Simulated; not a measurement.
# Simulated STM of Au(110)-(2x1)-Bi, hollow site, part 3 of 4

Wanted: filled- and empty-state images of Au(110)-(2x1)-Bi, hollow site.

Plane-wave DFT, PBE, built-in PAW (the session's first sound run).

So far, work function, upper face (eV): step 2 (relaxing the slab) 3.88; step 3 (band densities for the images) 3.85.

## Step 4: Another functional: hamiltonian.xc = "r2scan"

This step: plane-wave DFT, r2SCAN, built-in PAW; Tersoff-Hamann images, but for the change named below.

The geometry is kept and the functional is r2SCAN; other changes against the main runs: but for the change named below files and cutoff 420 → 500.

Input file input.yaml:

```yaml
crystal:
  lattice:
    - [4.08, 0.0, 0.0]
    - [0.0, 5.7699913345, 0.0]
    - [0.0, 0.0, 24.234854468]
  atoms:
    - { symbol: Au, position: [0.0, 0.0, 0.350734518] }
    - { symbol: Au, position: [0.0, 0.5, 0.350734518] }
    - { symbol: Au, position: [0.5, 0.25, 0.4102561394] }
    - { symbol: Au, position: [0.5, 0.75, 0.4102561394] }
    - { symbol: Au, position: [0.0, -0.0041241552, 0.4746409858] }
    - { symbol: Au, position: [0.0, 0.5041241552, 0.4746409858] }
    - { symbol: Au, position: [0.5, 0.25, 0.5328831757] }
    - { symbol: Au, position: [0.5, 0.75, 0.540879417] }
    - { symbol: Au, position: [0.0, -0.0084290096, 0.6014281822] }
    - { symbol: Au, position: [0.0, 0.5084290096, 0.6014281822] }
    - { symbol: Bi, position: [0.5, 0.25, 0.6589795622] }
kpoints:
  mp_grid: { grid: [14, 10, 1] }
hamiltonian:
  xc: r2scan
scf:
  occupations: { method: fermi_dirac, width: 0.05 }
  convergence: { dr2_threshold: 1.0e-09 }
  n_extra_bands: 23
efield:
  axis: 3
  dipole_correction: true
  ramp_position: 0.97
  ramp_width: 0.06
output:
  band_densities: [{ e_range: [-0.5, 0] }, { e_range: [0, 0.5] }]
  write_potential: true
  write_density: true
  volumetric_format: npy
```

Launch:

```bash
$ dft run input.yaml --threads 4 --pin off --max-ram 12288MiB --backend cpu --events-out ev --progress --plain --runs-dir out
```

Numbers of over 12 decimals in the logs are rounded to 6 here.

The program printed:

```text
[...]
Crystal: 11 atoms, lattice volume = 570.526 Å³
Basis set: ecut = 500 eV, 14531 PW (Γ), exchange–correlation on 120×180×720 points (64 copies of the dense FFT grid, shifted against one another)
Bands: 126, of which v1, the nominal top of the filled ones, is band 103 counted from 1 (102 counted from 0)
Symmetry: 4 space group operations
[...]
k-points: 48 of 140
[...]
SCF iter   1: F=—  HF=-144043.690019 eV  |F-HF|=—  |Δ(HF+E_count)|=         —  Δρ=8.45e-3  dr2=8.92e-1  dr2_τ=4.35e-2  ethr=1.77e-3  p=0.083 e·Å  D=2.63e-2 V/Å  ΔV_dip=-0.64 eV  dr2_dipole=2.22e-1  V_vac-E_F(+/−)=4.06/4.70 eV  ⟨swp⟩=7.3  Hψ=24840  notcnv=0  defer=392
[...]
SCF iter  14: F=-144043.633640 eV  HF=-144043.633640 eV  |F-HF|=1.75e-10  |Δ(HF+E_count)|=  1.46e-10  Δρ=7.05e-8  dr2=1.44e-10  dr2_τ=3.52e-12  ethr=1.00e-12  p=0.123 e·Å  D=3.90e-2 V/Å  ΔV_dip=-0.95 eV  dr2_dipole=4.09e-13  V_vac-E_F(+/−)=3.96/4.91 eV  ⟨swp⟩=6.0  Hψ=15045  notcnv=0
SCF 1 converged in 14 iterations: F = -144043.633640 eV  dr2 = 1.44e-10
[...]
SCF converged after 14 iterations
an eigenvalue changed by more than its tolerance at an iteration that met the thresholds in force, so the SCF went on 2 times, its first undamped step at iteration 11: the last check found none over its tolerance
Free energy (F): -144043.633640 eV
[...]
Internal energy: -144043.604520 eV  (E = F + TS)
E sigma→0 (E₀):  -144043.619080 eV
Entropy (-TS):   -0.029120 eV (-2.647 meV/atom)
Fermi energy:    3.804545 eV
Dipole field:    D = 0.039032 V/Å  (p = 0.123067 e·Å, saw-weighted, corrected)
Work function:   Φ+ = 3.9595 eV   Φ− = 4.9054 eV
[...]
--- Band table (eV; the first three rows and the last of 48) ---
  k-point 0: bands = [... 99 lower, 3.2156, 3.2760, 3.9604, 3.9728, 4.1338, 4.5788, 4.8752, 5.1922, ... 19 higher]
  k-point 1: bands = [... 99 lower, 2.6706, 3.0818, 3.4762, 4.0679, 4.2888, 4.9394, 4.9787, 5.7407, ... 19 higher]
  k-point 2: bands = [... 99 lower, 2.1114, 2.3485, 2.9194, 3.9834, 4.7436, 5.2295, 5.5783, 6.2478, ... 19 higher]
  k-point 47: bands = [... 99 lower, 2.4217, 2.7244, 3.0231, 3.4289, 3.5501, 4.1633, 4.7116, 5.1415, ... 19 higher]
--- Band densities, each state counted as filled ---
  window                                       electrons  max residual (eV)  cut levels
  e_range: [-0.5, 0]                            1.714286             1.3e-6           0
  e_range: [0, 0.5]                             2.114286             4.1e-4           0
```

The job ended after 6.8 min (4 threads of Arm Neoverse V1, shared host; peak memory 5.7 GiB).

This step gave:

| Quantity | Value |
| --- | --- |
| energy at zero smearing | -144043.6191 eV |
| work function, upper face | 3.959 eV |
| work function, lower face | 4.905 eV |
| dipole along the normal | 0.1231 e·Å |
| decay constant at -0.5 V | 1.157 Å⁻¹ |
| decay constant at +0.5 V | 1.066 Å⁻¹ |
| step between the vacuum levels | -0.9459 eV |

Tip height over the top atom over a1 and a2. Constant current at the density 7.420e-05 e/Å^3, sample bias -0.5 V.

Ten even steps from '0' (2.23 Å) to '9' (3.36 Å):
```
444455556666677777666665555444
333344445555556665555554444333
222223333444444444444433332222
111111222223333333332222211111
000000111111112221111111100000
000000000011111111111000000000
000000001111111111111110000000
111111122222222322222222111111
222222333334444444443333322222
333334444555555555555544443333
444445555666666666666655554444
555556666777777777777766665555
566666777788888888888777766666
666677778888899999888887777666
677777888899999999999888877777
777778888999999999999988887777
777778889999999999999998887777
777778889999999999999998887777
777778888999999999999988887777
667777888899999999999888877776
666677778888889998888887777666
555666677778888888887777666655
555555666677777777777666655555
```
Columns: a1 from 0 to 0.967; rows upwards: a2 from 0 to 0.978.

Tip height over the top atom over a1 and a2. Constant current at the density 1.470e-04 e/Å^3, sample bias +0.5 V.

Ten even steps from '_' (2.13 Å) to '@' (3.40 Å):
```
==========++++++**********##########**********++++++========
----------======++++++++++++******++++++++++++======--------
::::::::::::------==========================------::::::::::
............::::::::----------------------::::::::..........
____________..........::::::::::::::::::..........__________
________________..............................______________
______________..........::::::::::::::..........____________
______........::::::::::--------------::::::::::........____
....::::::::::--------==================--------::::::::::..
::----------========++++++++++++++++++++++========----------
============++++++**************************++++++==========
==++++++++++******##########################******++++++++++
++++++******########%%%%%%%%%%%%%%%%%%%%%%########******++++
********########%%%%%%%%%%@@@@@@@@@@%%%%%%%%%%########******
****########%%%%%%%%@@@@@@@@@@@@@@@@@@@@@@%%%%%%%%########**
##########%%%%%%%%@@@@@@@@@@@@@@@@@@@@@@@@@@%%%%%%%%########
##########%%%%%%@@@@@@@@@@@@@@@@@@@@@@@@@@@@@@%%%%%%########
##########%%%%%%@@@@@@@@@@@@@@@@@@@@@@@@@@@@@@%%%%%%########
##########%%%%%%%%@@@@@@@@@@@@@@@@@@@@@@@@@@%%%%%%%%########
******######%%%%%%%%@@@@@@@@@@@@@@@@@@@@@@%%%%%%%%######****
**********######%%%%%%%%%%%%%%@@%%%%%%%%%%%%%%######********
++++++++******########%%%%%%%%%%%%%%%%%%########******++++++
======++++++********######################********++++++====
```
Columns: a1 from 0 to 0.967; rows upwards: a2 from 0 to 0.978.

The work function comes to 3.96 eV, +0.11 eV from the first level.

## Step 5: Another functional: hamiltonian.xc = "rpbe"

This step: plane-wave DFT, RPBE, built-in PAW; Tersoff-Hamann images, but for the change named below.

The geometry is kept and the functional is RPBE; other changes against the main runs: but for the change named below files.

Edit input.yaml of step 4 so:

```diff
@@ -20,3 +20,3 @@
 hamiltonian:
-  xc: r2scan
+  xc: rpbe
 scf:
```

The program printed:

```text
[...]
Crystal: 11 atoms, lattice volume = 570.526 Å³
Basis set: ecut = 420 eV, 11183 PW (Γ)
Bands: 126, of which v1, the nominal top of the filled ones, is band 103 counted from 1 (102 counted from 0)
Symmetry: 4 space group operations
[...]
k-points: 48 of 140
[...]
SCF iter   1: F=—  HF=-144045.435764 eV  |F-HF|=—  |Δ(HF+E_count)|=         —  Δρ=3.15e-3  dr2=5.24e-1  ethr=1.77e-3  p=0.083 e·Å  D=2.63e-2 V/Å  ΔV_dip=-0.64 eV  dr2_dipole=1.96e-1  V_vac-E_F(+/−)=3.74/4.37 eV  ⟨swp⟩=7.1  Hψ=24709  notcnv=0  defer=388
[...]
SCF iter  10: F=-144045.424626 eV  HF=-144045.424626 eV  |F-HF|=2.33e-10  |Δ(HF+E_count)|=   2.33e-9  Δρ=1.80e-7  dr2=3.00e-10  ethr=1.00e-12  p=0.129 e·Å  D=4.10e-2 V/Å  ΔV_dip=-0.99 eV  dr2_dipole=2.56e-11  V_vac-E_F(+/−)=3.73/4.72 eV  ⟨swp⟩=16.7  Hψ=26041  notcnv=0
SCF 1 converged in 10 iterations: F = -144045.424626 eV  dr2 = 3.00e-10
[...]
SCF converged after 10 iterations
Free energy (F): -144045.424626 eV
[...]
Internal energy: -144045.394024 eV  (E = F + TS)
E sigma→0 (E₀):  -144045.409325 eV
Entropy (-TS):   -0.030602 eV (-2.782 meV/atom)
Fermi energy:    4.039867 eV
Dipole field:    D = 0.041018 V/Å  (p = 0.129326 e·Å, saw-weighted, corrected)
Work function:   Φ+ = 3.7267 eV   Φ− = 4.7208 eV
[...]
--- Band table (eV; the first three rows and the last of 48) ---
  k-point 0: bands = [... 99 lower, 3.5290, 3.5395, 4.1907, 4.2085, 4.3380, 4.7361, 5.0544, 5.3367, ... 19 higher]
  k-point 1: bands = [... 99 lower, 2.9944, 3.3766, 3.7334, 4.2573, 4.4850, 5.1145, 5.1583, 5.8546, ... 19 higher]
  k-point 2: bands = [... 99 lower, 2.4595, 2.6925, 3.1869, 4.1968, 4.9220, 5.4077, 5.6764, 6.3257, ... 19 higher]
  k-point 47: bands = [... 99 lower, 2.7516, 3.0475, 3.3267, 3.7098, 3.8253, 4.3879, 4.9244, 5.3376, ... 19 higher]
--- Band densities, each state counted as filled ---
  window                                       electrons  max residual (eV)  cut levels
  e_range: [-0.5, 0]                            1.771429             4.8e-6           0
  e_range: [0, 0.5]                             2.257143             1.8e-4           0
```

Elapsed: 2.7 min, on 4 threads; peak memory 4 GiB; 11 min of CPU time.

Numbers from this step:

```yaml
energy_at_zero_smearing: -144045.4093 eV
work_function_upper_face: 3.727 eV
work_function_lower_face: 4.721 eV
dipole_along_the_normal: 0.1293 e·Å
decay_constant_at_minus_0p5_v: 1.082 Å⁻¹
decay_constant_at_plus_0p5_v: 0.9778 Å⁻¹
step_between_the_vacuum_levels: -0.9940 eV
```

Tip height over the top atom over a1 and a2. Constant current at the density 1.011e-04 e/Å^3, sample bias -0.5 V.

Values in Å, 12 rows by 16 columns, each cell a mean:
```
2.61 2.63 2.68 2.74 2.80 2.84 2.88 2.90 2.91 2.89 2.87 2.82 2.77 2.71 2.66 2.62
2.35 2.37 2.41 2.46 2.51 2.55 2.59 2.61 2.61 2.60 2.57 2.53 2.48 2.43 2.39 2.36
2.16 2.17 2.19 2.23 2.26 2.30 2.33 2.34 2.35 2.34 2.31 2.28 2.24 2.21 2.18 2.16
2.26 2.27 2.31 2.35 2.39 2.44 2.47 2.49 2.49 2.48 2.45 2.42 2.37 2.33 2.29 2.27
2.51 2.54 2.58 2.64 2.69 2.74 2.78 2.80 2.80 2.79 2.76 2.72 2.67 2.61 2.56 2.52
2.75 2.77 2.82 2.88 2.94 2.99 3.03 3.05 3.05 3.04 3.01 2.97 2.91 2.85 2.80 2.76
2.93 2.96 3.01 3.07 3.13 3.17 3.21 3.23 3.24 3.22 3.20 3.15 3.10 3.04 2.98 2.94
3.02 3.05 3.10 3.16 3.22 3.27 3.30 3.32 3.33 3.32 3.29 3.25 3.19 3.13 3.08 3.03
3.06 3.09 3.14 3.20 3.26 3.31 3.34 3.36 3.37 3.36 3.33 3.29 3.24 3.17 3.12 3.07
3.05 3.07 3.12 3.18 3.24 3.29 3.33 3.35 3.35 3.34 3.31 3.27 3.22 3.16 3.10 3.06
2.97 3.00 3.05 3.11 3.17 3.22 3.25 3.27 3.28 3.26 3.24 3.19 3.14 3.08 3.02 2.98
2.84 2.86 2.91 2.98 3.03 3.08 3.12 3.14 3.14 3.13 3.10 3.06 3.01 2.95 2.89 2.85
```
Columns: a1 from 0 to 0.967; rows upwards: a2 from 0 to 0.95.

Tip height over the top atom over a1 and a2. Constant current at the density 2.412e-04 e/Å^3, sample bias +0.5 V.

Ten even steps from '_' (1.91 Å) to '@' (3.44 Å):
```
==========++++++++**************************++++++++========
::::::--------======++++++++++++++++++++++======--------::::
..........::::::------------======------------::::::........
____________........::::::::::::::::::::::........__________
__________________..........................________________
____________........::::::::::::::::::::::........__________
..........::::::------------======------------::::::........
::::::--------======++++++++++++++++++++++======--------::::
==========++++++++**************************++++++++========
++++++++++********##########################********++++++++
**********########%%%%%%%%%%%%%%%%%%%%%%%%%%########********
****##########%%%%%%%%%%@@@@@@@@@@@@@@%%%%%%%%%%##########**
##########%%%%%%%%@@@@@@@@@@@@@@@@@@@@@@@@@@%%%%%%%%########
########%%%%%%%%@@@@@@@@@@@@@@@@@@@@@@@@@@@@@@%%%%%%%%######
######%%%%%%%%@@@@@@@@@@@@@@@@@@@@@@@@@@@@@@@@@@%%%%%%%%####
########%%%%%%%%@@@@@@@@@@@@@@@@@@@@@@@@@@@@@@%%%%%%%%######
##########%%%%%%%%@@@@@@@@@@@@@@@@@@@@@@@@@@%%%%%%%%########
****##########%%%%%%%%%%@@@@@@@@@@@@@@%%%%%%%%%%##########**
**********########%%%%%%%%%%%%%%%%%%%%%%%%%%########********
++++++++++********##########################********++++++++
```
Columns: a1 from 0 to 0.967; rows upwards: a2 from 0 to 0.95.

The work function comes to 3.73 eV, -0.12 eV from the first level.

## Step 6: A changed input

This step: plane-wave DFT, PBE, built-in PAW; Tersoff-Hamann images.

A run with a changed input: it repeats the earlier run that gave the images with kpoints.mp_grid.grid from [14, 10, 1] to [4, 3, 1]; its output block differs too.

Edit input.yaml of step 5 so:

```diff
@@ -18,5 +18,5 @@
 kpoints:
-  mp_grid: { grid: [14, 10, 1] }
+  mp_grid: { grid: [4, 3, 1] }
 hamiltonian:
-  xc: rpbe
+  xc: pbe
 scf:
```

The program printed:

```text
[...]
Crystal: 11 atoms, lattice volume = 570.526 Å³
Basis set: ecut = 420 eV, 11183 PW (Γ)
Bands: 126, of which v1, the nominal top of the filled ones, is band 103 counted from 1 (102 counted from 0)
Symmetry: 4 space group operations
[...]
k-points: 6 of 12
[...]
SCF iter   1: F=—  HF=-143887.806495 eV  |F-HF|=—  |Δ(HF+E_count)|=         —  Δρ=3.20e-3  dr2=4.30e-1  ethr=1.77e-3  p=0.083 e·Å  D=2.63e-2 V/Å  ΔV_dip=-0.64 eV  dr2_dipole=1.67e-3  V_vac-E_F(+/−)=3.82/4.46 eV  ⟨swp⟩=7.0  Hψ=3105  notcnv=0  defer=45
[...]
SCF iter  10: F=-143887.791410 eV  HF=-143887.791410 eV  |F-HF|=1.11e-9  |Δ(HF+E_count)|=   2.03e-8  Δρ=2.82e-7  dr2=6.92e-10  ethr=1.00e-12  p=0.116 e·Å  D=3.69e-2 V/Å  ΔV_dip=-0.89 eV  dr2_dipole=6.54e-12  V_vac-E_F(+/−)=3.99/4.88 eV  ⟨swp⟩=18.0  Hψ=3576  notcnv=0
SCF 1 converged in 10 iterations: F = -143887.791410 eV  dr2 = 6.92e-10
[...]
SCF converged after 10 iterations
Free energy (F): -143887.791410 eV
[...]
Internal energy: -143887.752014 eV  (E = F + TS)
E sigma→0 (E₀):  -143887.771712 eV
Entropy (-TS):   -0.039397 eV (-3.582 meV/atom)
Fermi energy:    3.873117 eV
Dipole field:    D = 0.036922 V/Å  (p = 0.116412 e·Å, saw-weighted, corrected)
Work function:   Φ+ = 3.9856 eV   Φ− = 4.8804 eV
[...]
--- Band table (eV; the first three rows and the last of 6) ---
  k-point 0: bands = [... 99 lower, 3.4246, 3.4830, 3.9414, 3.9759, 4.1308, 4.5028, 4.9496, 5.0685, ... 19 higher]
  k-point 1: bands = [... 99 lower, 2.0420, 2.1115, 2.7296, 4.0024, 5.0888, 5.7038, 5.8136, 7.0105, ... 19 higher]
  k-point 2: bands = [... 99 lower, 2.8116, 3.5749, 3.6176, 3.9927, 4.4583, 4.5711, 5.0666, 5.7653, ... 19 higher]
  k-point 5: bands = [... 99 lower, 2.6713, 2.6977, 3.1603, 3.4057, 4.0006, 4.0961, 4.6460, 5.1447, ... 19 higher]
--- Band densities, each state counted as filled ---
  window                                       electrons  max residual (eV)  cut levels
  e_range: [-0.5, 0]                            2.833333             2.3e-6           0
  e_range: [0, 0.5]                             2.000000             8.9e-5           0
```

Elapsed: 18 s, on 4 threads; peak memory 1.8 GiB; 71 s of CPU time.

```tsv
quantity	this run	earlier run	difference
work function, upper face (eV)	3.986	3.850	0.14
work function, lower face (eV)	4.880	4.900	-0.019
dipole along the normal (e·Å)	0.1164	0.1366	-0.020
decay constant at -0.5 V (Å⁻¹)	1.094	1.108	-0.014
corrugation at -0.5 V, setpoint from 3 Å (Å)	1.239	1.196	0.043
decay constant at +0.5 V (Å⁻¹)	1.067	1.007	0.060
corrugation at +0.5 V, setpoint from 3 Å (Å)	1.101	1.467	-0.37
```

What moves beyond 0.01 in its unit (for the dipole 0.5 % and 5e-5 e·Å, for corrugations under 0.1 Å a tenth of their size): corrugation at +0.5 V, setpoint from 3 Å (-0.367 Å), dipole along the normal (-0.0201 e·Å), work function, upper face (+0.136 eV), decay constant at +0.5 V (+0.0597 Å⁻¹) and corrugation at -0.5 V, setpoint from 3 Å (+0.043 Å), among others.

The change shows in the results, which are not taken further.

[end of part 3 of 4]

[Logs are printed without paths, hosts, clocks, repeated set-up lines and the standing remarks that a program may print on its own settings, such as how far it seeks lower states.]

[Hosts, paths, dates, database ids (printed as entryN), source tags and the programs' standing remarks are cut or masked in the printed files.]
